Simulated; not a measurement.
**How fast states decay through InGaCu2S4**

Wanted: the relaxed cell of InGaCu2S4, its band edges and its decay constants. It is built by putting Cu for Ag, S for Te in the InGaAg2Te4 structure of space group I-4, with the volume rescaled by atomic radii. The parent structure comes from the Materials Project.

Program: an electronic-structure code. Level of theory: r2SCAN DFT, plane waves, PAW files, in the first sound run; inputs show where later runs differ. Results are calculated unless marked as measured.

Report form: the programs' logs are mostly left out.

The structure was built from a prototype and need not be the compound's stable phase.

### Step 1. The starting structure

It takes space group I-4 (No. 82, tetragonal). The conventional cell has a = 5.940 Å, b = 5.940 Å, c = 11.531 Å, α = 90.00°, β = 90.00°, γ = 90.00°. In has 4 S at 2.60 Å nearest. Nearest to Ga lie 4 S at 2.45 Å. Cu has 4 S at 2.58 Å nearest. Nearest to Cu lie 4 S at 2.57 Å. Nearest to S lie 1 Ga at 2.45 Å and 2 Cu at 2.57 to 2.58 Å and 1 In at 2.60 Å. It derives from InGaAg2Te4. Cu for Ag, S for Te in the InGaAg2Te4 structure of space group I-4. Farther neighbours and most contacts between anions are not listed.

### Step 2. Relaxing the new crystal

The substituted atoms don't fit the parent's cell, so cell and atoms relax together. A small smearing keeps the run stable in case the gap closes on the way.

The input, input.yaml:

```yaml
crystal:
  lattice:
    - [-2.969794098, 2.969794098, 5.7653382754]
    - [2.969794098, -2.969794098, 5.7653382754]
    - [2.969794098, 2.969794098, -5.7653382754]
  atoms:
    - { symbol: In, position: [0.5, 0.5, 0.0] }
    - { symbol: Ga, position: [0.75, 0.25, 0.5] }
    - { symbol: Cu, position: [0.25, 0.75, 0.5] }
    - { symbol: Cu, position: [0.0, 0.0, 0.0] }
    - { symbol: S, position: [0.631408, 0.613, 0.504673] }
    - { symbol: S, position: [0.108327, 0.126735, 0.495327] }
    - { symbol: S, position: [0.873265, 0.368592, 0.981592] }
    - { symbol: S, position: [0.387, 0.891673, 0.018408] }
kpoints:
  mp_grid: { grid: [6, 6, 6] }
scf:
  occupations: { method: gaussian, width: 0.03 }
hamiltonian:
  xc: r2scan
output:
  forces: true
  stress: true
relax:
  f_tol: 0.02
  max_steps: 60
  cell: {}
```

Command:

```
dft run input.yaml --threads 2 --pin off --max-ram 4096MiB --backend cpu --events-out ev --progress --plain --runs-dir out
```

It took 4 min on 2 threads of Arm Neoverse V2, shared host; peak memory 1.3 GiB.

Step by step:

| step | energy less that of the first step (eV) | largest force component (eV/Å) | pressure (GPa) | volume (Å³) |
| --- | --- | --- | --- | --- |
| 1 | 0.0000 | 0.1596 | -10.39 | 203.39 |
| 2 | -1.4739 | 0.4786 | -5.34 | 175.55 |
| 3 | -1.8088 | 0.2603 | 3.87 | 151.87 |
| 4 | -1.9058 | 0.0729 | -0.77 | 160.82 |
| 5 | -1.9126 | 0.0133 | -0.07 | 159.23 |
| 6 | -1.9129 | 0.0017 | 0.00 | 159.07 |
| 7* | -1.9074 | 0.0017 | -0.04 | 159.07 |

Relaxation steps marked * repeat the geometry before them on a plane-wave basis chosen anew for their cell, so energy and pressure can jump there.

Forces are held to the 4 operations that the run works with; a distortion that breaks them can't arise in this run.

| conventional cell, symmetrised | before | after | change |
| --- | --- | --- | --- |
| a (Å) | 5.940 | 5.417 | -8.8 % |
| b (Å) | 5.940 | 5.417 | -8.8 % |
| c (Å) | 11.531 | 10.840 | -6.0 % |
| volume (Å³/atom) | 25.42 | 19.88 | -21.8 % |

The atoms that moved most (Å, as changes of fractional coordinates times the final cell):

| atom | dx | dy | dz | length |
| --- | --- | --- | --- | --- |
| S7 | -0.023 | 0.111 | 0.015 | 0.115 |
| S5 | 0.111 | 0.023 | -0.015 | 0.115 |
| S6 | -0.111 | -0.023 | -0.015 | 0.115 |
| S8 | 0.023 | -0.111 | 0.015 | 0.115 |

The relaxed structure:

```cif
data_structure
_symmetry_space_group_name_H-M 'P 1'
_symmetry_Int_Tables_number 1
_cell_length_a 6.6372
_cell_length_b 6.6372
_cell_length_c 6.6372
_cell_angle_alpha 131.829
_cell_angle_beta 131.829
_cell_angle_gamma 70.499
_cell_volume 159.07
loop_
_atom_site_label
_atom_site_type_symbol
_atom_site_fract_x
_atom_site_fract_y
_atom_site_fract_z
_atom_site_occupancy
In1 In 0.50000 0.50000 0.00000 1
Ga2 Ga 0.75000 0.25000 0.50000 1
Cu3 Cu 0.25000 0.75000 0.50000 1
Cu4 Cu 0.00000 0.00000 0.00000 1
S5 S 0.63432 0.63221 0.52954 1
S6 S 0.10268 0.10479 0.47046 1
S7 S 0.89521 0.36568 0.99789 1
S8 S 0.36779 0.89732 0.00211 1
```

This step gave:

```
free energy  : -26293.2081 eV
Fermi energy : 8.416 eV
pressure     : -0.03847 GPa
```

The largest force component on a free atom ends at 0.0017 eV/Å.

### Step 3. The bulk crystal and its band edges

The energy window and the wavevectors of the next steps follow from the band edges, so these are searched first, off the mesh as well.

The input, input.yaml:

```yaml
crystal:
  lattice:
    - [-2.7086452373, 2.7086452373, 5.4202359867]
    - [2.7086452373, -2.7086452373, 5.4202359867]
    - [2.7086452373, 2.7086452373, -5.4202359867]
  atoms:
    - { symbol: In, position: [0.5, 0.5, 0.0] }
    - { symbol: Ga, position: [0.75, 0.25, 0.5] }
    - { symbol: Cu, position: [0.25, 0.75, 0.5] }
    - { symbol: Cu, position: [0.0, 0.0, 0.0] }
    - { symbol: S, position: [0.6343223467, 0.6322131653, 0.5295350419] }
    - { symbol: S, position: [0.1026781234, 0.1047873048, 0.4704649581] }
    - { symbol: S, position: [0.8952126952, 0.3656776533, 0.9978908186] }
    - { symbol: S, position: [0.3677868347, 0.8973218766, 0.0021091814] }
kpoints:
  mp_grid: { grid: [6, 6, 6] }
  band_path: { path: [VBM, CBM], npoints: 30 }
scf:
  occupations: { method: fixed }
hamiltonian:
  xc: r2scan
output:
  eigenvalues: true
  write_potential: true
  write_density: true
  volumetric_format: npy
  elf: true
```

Wall time 69 s (2 threads); peak memory 1 GiB; 2.3 min of CPU time.

This step gave:

| Quantity | Value |
| --- | --- |
| Fermi energy | 8.020 eV |
| gap on the k-mesh | 0.7918 eV |
| gap on path | 0.7918 eV, by band count; negative where bands overlap |
| direct gap on path | 0.7918 eV |
| edge places on path | 0, 0 1/A along the path |

Levels at VBM (eV): -7.74, -6.32, -5.38, -5.05, -4.96, -4.64, -4.64, -3.96, -3.96, -3.53, -3.53, -3.51, -1.99, -1.94, -1.82, -1.55, -1.55, -1.53, -1.40, -0.05, -0.05, 0.00, 0.79, 2.40, 2.76, 4.42, 4.42, 5.16, 5.39, 5.39, 5.46.

ELF in the ac plane of the conventional cell at fractional y = 0.000, with atoms of In and Ga and Cu within 0.2 Å of it. It is the smooth field of the valence electrons, not physical close to the nuclei.

Ten even steps from '0' (0.01) to '9' (0.77), each cell a mean:
```
742221000012126
222453100244322
125775312467631
125775322467641
012443211344320
000122110222100
000122100222100
012443222344310
124555322455531
223553211345422
122332000123221
002210000011220
012210000011220
222332000123222
223543111245422
113442111234421
001222233222210
000112597311100
001222476212210
014542222235420
125764211257641
123553101245421
322221000123223
942110000001138
```
Columns run along a (5.4 Å), rows up along c (10.8 Å), edges of the conventional cell, whose origin can differ from the input's. Atoms in or near the plane, at fractional coordinates: In at (0.00, 0.50), Ga at (0.50, 0.75), Cu at (0.50, 0.25), Cu at (0.00, 0.00).

Electrostatic potential energy in the ac plane of the conventional cell at fractional y = 0.000, with atoms of In and Ga and Cu within 0.2 Å of it. With pseudopotentials it is smooth inside the atoms' cores, unlike the true potential.

Values in eV, 24 rows by 15 columns, each cell a mean:
```
-37 -30  -4   9  11  12  12  12  12  12  12  10   4 -19 -36
-14  -4   6  10  11  11  12  12  12  12  11  10   9   2 -11
  8   9  10  10  10  10  10  10  10  10  10  10  10  10   9
 12  11  10  10   9   7   4   1   2   6   8   9  10  11  11
 12  12  11  10   7  -1 -11 -14 -13  -6   4   9  11  11  12
 12  12  11  10   5  -8 -15 -14 -15 -14   0   8  11  12  12
 12  12  11  10   6  -6 -15 -15 -15 -12   1   9  11  12  12
 11  11  11  10   8   3  -6 -10  -9  -1   6   9  11  11  11
  9   9  10  10  10   9   7   6   6   8   9  10  10   9   9
 -4   1   6   9  10  11  11  11  11  11  10   9   7   3  -2
-29 -22  -5   6  10  11  12  12  12  11  10   8   1 -15 -27
-35 -34 -17   3   9  11  12  12  12  12  10   6  -6 -28 -35
-35 -31 -14   3   9  11  12  12  12  12  10   7  -4 -25 -35
-21 -13   0   7  10  11  12  12  12  11  11   9   4  -7 -18
  3   5   8  10  10  11  11  11  11  11  11  10   9   7   4
 10  10  11  11  10   9   7   4   5   8  10  11  11  10  10
 12  12  12  11  10   3 -16 -27 -23  -5   8  11  12  12  12
 12  12  12  11   8  -9 -35 -37 -37 -24   3  10  12  12  12
 12  12  12  11   9  -5 -31 -37 -36 -19   5  10  12  12  12
 12  12  11  11  10   6  -5 -14 -10   2   9  10  11  12  12
 11  11  10  10  10  10   9   8   9  10  10  10  10  11  11
  4   7   9  10  11  11  11  12  12  11  11  10  10   8   5
-27 -15   3   9  11  12  12  12  12  12  11  10   7  -6 -24
-37 -34  -8   8  11  12  12  12  12  12  12  10   3 -24 -37
```
Columns run along a (5.4 Å; values clipped at the 3rd and 97th percentile), rows up along c (10.8 Å), edges of the conventional cell, whose origin can differ from the input's. Atoms in or near the plane, at fractional coordinates: In at (0.00, 0.50), Ga at (0.50, 0.75), Cu at (0.50, 0.25), Cu at (0.00, 0.00).

Valence density in the ac plane of the conventional cell at fractional y = 0.000, with atoms of In and Ga and Cu within 0.2 Å of it. It is the smooth field of the valence electrons, not physical close to the nuclei.

Values in e/Å³, 24 rows by 15 columns, each cell a mean:
```
26  7  1  0  0  0  0  0  0  0  0  0  0  2 17
 2  1  0  0  0  0  0  0  0  0  0  0  0  0  1
 0  0  0  0  0  0  0  0  0  0  0  0  0  0  0
 0  0  0  0  0  0  0  0  0  0  0  0  0  0  0
 0  0  0  0  0  0  1  3  2  1  0  0  0  0  0
 0  0  0  0  0  1  6 32 18  2  0  0  0  0  0
 0  0  0  0  0  1  4 18 10  1  0  0  0  0  0
 0  0  0  0  0  0  1  1  1  0  0  0  0  0  0
 0  0  0  0  0  0  0  0  0  0  0  0  0  0  0
 0  0  0  0  0  0  0  0  0  0  0  0  0  0  0
 4  2  1  0  0  0  0  0  0  0  0  0  0  1  3
11  5  1  0  0  0  0  0  0  0  0  0  1  3  8
 8  4  1  0  0  0  0  0  0  0  0  0  0  2  6
 2  1  0  0  0  0  0  0  0  0  0  0  0  1  1
 0  0  0  0  0  0  0  0  0  0  0  0  0  0  0
 0  0  0  0  0  0  0  0  0  0  0  0  0  0  0
 0  0  0  0  0  0  2  6  4  1  0  0  0  0  0
 0  0  0  0  0  1 11 45 27  3  0  0  0  0  0
 0  0  0  0  0  1  7 27 16  2  0  0  0  0  0
 0  0  0  0  0  0  1  2  1  0  0  0  0  0  0
 0  0  0  0  0  0  0  0  0  0  0  0  0  0  0
 0  0  0  0  0  0  0  0  0  0  0  0  0  0  0
 6  2  0  0  0  0  0  0  0  0  0  0  0  1  4
44 11  1  0  0  0  0  0  0  0  0  0  0  4 28
```
Columns run along a (5.4 Å), rows up along c (10.8 Å), edges of the conventional cell, whose origin can differ from the input's. Atoms in or near the plane, at fractional coordinates: In at (0.00, 0.50), Ga at (0.50, 0.75), Cu at (0.50, 0.25), Cu at (0.00, 0.00).

The searched edges give 0.792 eV, as on the mesh.

### Step 4. Complex bands

This step: r2SCAN DFT, plane waves, PAW files; complex bands by layer matching along the plane's normal.

The same crystal is laid in a cell whose first two vectors span the (001) plane (indices of the standard conventional cell, whose axes can be ordered otherwise than in the bulk input). At fixed energy and wavevector in the plane the solver finds all kz, real and complex. A few wavevectors are listed, (0, 0) and (0.5, 0) in units of the plane's reciprocal vectors; the slowest state needn't be among them.

The input, input.yaml:

```yaml
crystal:
  lattice:
    - [5.417290475, 0.0, 0.0]
    - [0.0, 5.417290475, 0.0]
    - [2.708645237, 2.708645237, 5.420235987]
  atoms:
    - { symbol: In, position: [0.5, 0.5, 0.0] }
    - { symbol: Ga, position: [0.75, 0.25, 0.5] }
    - { symbol: Cu, position: [0.25, 0.75, 0.5] }
    - { symbol: Cu, position: [0.0, 0.0, 0.0] }
    - { symbol: S, position: [0.8952126952, 0.8973218766, 0.7370004701] }
    - { symbol: S, position: [0.3677868347, 0.3656776533, 0.7370004701] }
    - { symbol: S, position: [0.1026781234, 0.6322131653, 0.2629995299] }
    - { symbol: S, position: [0.6343223467, 0.1047873048, 0.2629995299] }
kpoints:
  mp_grid: { grid: [6, 6, 6] }
scf:
  occupations: { method: fixed }
hamiltonian:
  xc: r2scan
output:
  eigenvalues: true
  transmission:
    leads: [[0, 0]]
    kpoints: [[0.0, 0.0], [0.5, 0.0]]
    e_range: [-1.0, 1.79]
    de: 0.05
```

Wall time 98 s (2 threads); peak memory 1.6 GiB; 3.2 min of CPU time.

This step gave:

```yaml
level_to_which_the_leads_are_filled: 0.3959 eV from the Fermi level
decay_constant_at_the_filling_level_zone_centre: 0.0884 Å⁻¹
decay_constant_at_the_filling_level_slowest_listed_point: 0.0884 Å⁻¹
```

K parallel (0, 0); values up to 1.5 1/Å, a degenerate pair printed once or twice; energies at which all values exceed this have no row. Table of Im kz of the slowest decaying states by energy, zero at the highest filled level on the SCF mesh:

| energy (eV) | decay 1 (Å⁻¹) | decay 2 (Å⁻¹) | decay 3 (Å⁻¹) | decay 4 (Å⁻¹) |
| --- | --- | --- | --- | --- |
| -1.000 | 0.0331 | 0.0948 | 0.341 | 0.479 |
| -0.800 | 0.347 | 0.665 | 0.681 | 0.704 |
| -0.600 | 0.356 | 0.547 | 0.642 | 0.875 |
| -0.400 | 0.364 | 0.505 | 0.595 | 0.896 |
| -0.200 | 0.367 | 0.480 | 0.567 | 0.876 |
| 0.000 | 0.0021 | 0.0958 | 0.367 | 0.463 |
| 0.200 | 0.0798 | 0.210 | 0.363 | 0.448 |
| 0.400 | 0.0884 | 0.270 | 0.356 | 0.433 |
| 0.600 | 0.0736 | 0.311 | 0.346 | 0.418 |
| 0.800 | 0.333 | 0.342 | 0.403 | 0.475 |
| 1.000 | 0.318 | 0.366 | 0.385 | 0.456 |
| 1.200 | 0.300 | 0.366 | 0.384 | 0.435 |
| 1.400 | 0.278 | 0.345 | 0.399 | 0.413 |
| 1.600 | 0.252 | 0.319 | 0.388 | 0.409 |

K parallel (0, 0). Re kz of states that move upwards against energy, zero at the highest filled level on the SCF mesh:

| energy (eV) | channel 1 (Å⁻¹) | channel 2 (Å⁻¹) | channel 3 (Å⁻¹) |
| --- | --- | --- | --- |
| -1.00 | - | - | - |
| -0.90 | -0.479 | - | - |
| -0.80 | -0.561 | -0.561 | -0.407 |
| -0.70 | -0.463 | -0.463 | -0.343 |
| -0.60 | -0.402 | -0.402 | -0.287 |
| -0.55 | -0.375 | -0.375 | -0.262 |
| -0.45 | -0.322 | -0.322 | -0.216 |
| -0.35 | -0.270 | -0.270 | -0.174 |
| -0.25 | -0.214 | -0.214 | -0.135 |
| -0.15 | -0.148 | -0.148 | -0.0956 |
| -0.05 | -0.0506 | -0.0255 | -0.0255 |
| 0.00 | - | - | - |
| 0.05 | - | - | - |
| 0.15 | - | - | - |
| 0.25 | - | - | - |
| 0.35 | - | - | - |
| 0.40 | - | - | - |
| 0.50 | - | - | - |
| 0.60 | - | - | - |
| 0.70 | - | - | - |
| 0.80 | 0.0173 | - | - |
| 0.90 | 0.0657 | - | - |
| 1.00 | 0.0954 | - | - |
| 1.10 | 0.121 | - | - |
| 1.20 | 0.145 | - | - |
| 1.30 | 0.168 | - | - |
| 1.35 | 0.179 | - | - |
| 1.45 | 0.202 | - | - |
| 1.55 | 0.225 | - | - |
| 1.65 | 0.248 | - | - |
| 1.75 | 0.273 | - | - |

K parallel (0.5, 0); values up to 1.5 1/Å, a degenerate pair printed once or twice; energies at which all values exceed this have no row. Im kz of the slowest decaying states against energy, zero at the highest filled level on the SCF mesh:

| energy (eV) | decay 1 (Å⁻¹) | decay 2 (Å⁻¹) | decay 3 (Å⁻¹) | decay 4 (Å⁻¹) |
| --- | --- | --- | --- | --- |
| -1.00 | 0.147 | 0.185 | 0.776 | 1.08 |
| -0.85 | 0.0876 | 0.242 | 0.811 | 1.10 |
| -0.70 | 0.0912 | 0.201 | 0.261 | 0.851 |
| -0.60 | 0.142 | 0.233 | 0.259 | 0.882 |
| -0.45 | 0.140 | 0.208 | 0.266 | 0.949 |
| -0.30 | 0.245 | 0.290 | 1.00 | 1.05 |
| -0.20 | 0.291 | 0.303 | 0.945 | 1.10 |
| -0.05 | 0.319 | 0.335 | 0.899 | 1.10 |
| 0.00 | 0.324 | 0.346 | 0.890 | 1.10 |
| 0.10 | 0.332 | 0.366 | 0.879 | 1.09 |
| 0.25 | 0.341 | 0.389 | 0.882 | 1.06 |
| 0.40 | 0.347 | 0.408 | 0.958 | 1.34 |
| 0.50 | 0.349 | 0.418 | 0.951 | 1.32 |
| 0.65 | 0.350 | 0.431 | 0.942 | 1.30 |
| 0.80 | 0.349 | 0.419 | 0.463 | 0.806 |
| 0.90 | 0.347 | 0.417 | 0.477 | 0.754 |
| 1.05 | 0.343 | 0.417 | 0.490 | 0.696 |
| 1.20 | 0.337 | 0.418 | 0.500 | 0.647 |
| 1.35 | 0.331 | 0.420 | 0.510 | 0.599 |
| 1.50 | 0.323 | 0.421 | 0.535 | 1.15 |
| 1.60 | 0.317 | 0.421 | 0.522 | 1.14 |
| 1.75 | 0.306 | 0.421 | 0.501 | 1.12 |

At the listed wavevectors the last open channel is at -0.05 eV and the next at +0.80 eV on the grid. At +0.40 eV, the grid energy nearest the filling level (the middle of the gap on the SCF mesh), the slowest state at the listed wavevectors decays with κ = 0.0884 Å⁻¹, its amplitude falling by e over 11 Å. Through 1 nm of this crystal that state's transmission falls by exp(−2 × 0.0884 Å⁻¹ × 10 Å) = 0.17.

### Step 5. Decay over the two-dimensional zone

The listed points could miss the slowest state, so one energy near mid-gap is solved on a mesh of 6×6.

Edit input.yaml of step 4 so:

```diff
@@ -22,6 +22,2 @@
   eigenvalues: true
-  transmission:
-    leads: [[0, 0]]
-    kpoints: [[0.0, 0.0], [0.5, 0.0]]
-    e_range: [-1.0, 1.79]
-    de: 0.05
+  transmission: { leads: [[0, 0]], kmesh: [6, 6], e_range: [0.4, 0.41], de: 0.05 }
```

Elapsed: 1.8 min, on 2 threads; peak memory 1.7 GiB.

Numbers from this step:

| Item | Value |
| --- | --- |
| least decay constant on the mesh | 0.0884 Å⁻¹ |

Slowest decay constant (1/Å; 0 where a channel is open) over k1 and k2. At 0.4000 eV from the Fermi level.

Ten even steps from '_' (0.088) to '@' (0.371):
```
##++**##**++
@@**======**
@@##==__==##
@@**======**
##++**##**++
++##@@@@@@##
```
Columns: k1 (b1) from -0.5 to 0.333; rows upwards: k2 (b2) from -0.5 to 0.333.

The least value on the mesh is 0.0884 Å⁻¹ at +0.40 eV. At that energy the listed points give about 0.0884 Å⁻¹ by interpolation, so the mesh holds no clearly slower state.

### Step 6. Band edges at another level, cutoff 420 eV

This step: PBEsol DFT, plane waves, PAW files.

The edges again with PBEsol, at the same atoms. Against that run the cutoff is 420 eV against 500.

The input, input.yaml:

```yaml
crystal:
  lattice:
    - [-2.7086452373, 2.7086452373, 5.4202359867]
    - [2.7086452373, -2.7086452373, 5.4202359867]
    - [2.7086452373, 2.7086452373, -5.4202359867]
  atoms:
    - { symbol: In, position: [0.5, 0.5, 0.0] }
    - { symbol: Ga, position: [0.75, 0.25, 0.5] }
    - { symbol: Cu, position: [0.25, 0.75, 0.5] }
    - { symbol: Cu, position: [0.0, 0.0, 0.0] }
    - { symbol: S, position: [0.6343223467, 0.6322131653, 0.5295350419] }
    - { symbol: S, position: [0.1026781234, 0.1047873048, 0.4704649581] }
    - { symbol: S, position: [0.8952126952, 0.3656776533, 0.9978908186] }
    - { symbol: S, position: [0.3677868347, 0.8973218766, 0.0021091814] }
kpoints:
  mp_grid: { grid: [6, 6, 6] }
  band_path: { path: [VBM, CBM], npoints: 30 }
scf:
  occupations: { method: fixed }
hamiltonian:
  xc: pbesol
output:
  eigenvalues: true
```

Wall time 40 s (2 threads); peak memory 0.54 GiB; 79 s of CPU time.

This step gave:

```yaml
free_energy: -25990.1519 eV
fermi_energy: 8.012 eV
gap_on_the_k_mesh: 0.3758 eV
gap_on_path: 0.3758 eV, by band count; negative where bands overlap
direct_gap_on_path: 0.3758 eV
```

Levels at VBM (eV): -7.48, -6.13, -5.20, -4.84, -4.73, -4.41, -4.41, -3.77, -3.77, -3.40, -3.40, -3.37, -2.05, -2.03, -1.90, -1.60, -1.60, -1.58, -1.46, -0.04, -0.04, 0.00, 0.38, 2.09, 2.48, 4.10, 4.10, 4.78, 5.00, 5.00, 5.03.

The searched edges give 0.376 eV, as on the mesh.

For the gap on the k-mesh, step 3 gave 0.792 eV; this run, with PBEsol and cutoff 420 eV, gives 0.376 eV.

(Continued in part 2 of 2.)

[Logs are printed without paths, hosts, clocks, repeated set-up lines and the standing remarks that a program may print on its own settings, such as how far it seeks lower states.]

[Hosts, paths, dates, database ids (printed as entryN), source tags and the programs' standing remarks are cut or masked in the printed files.]
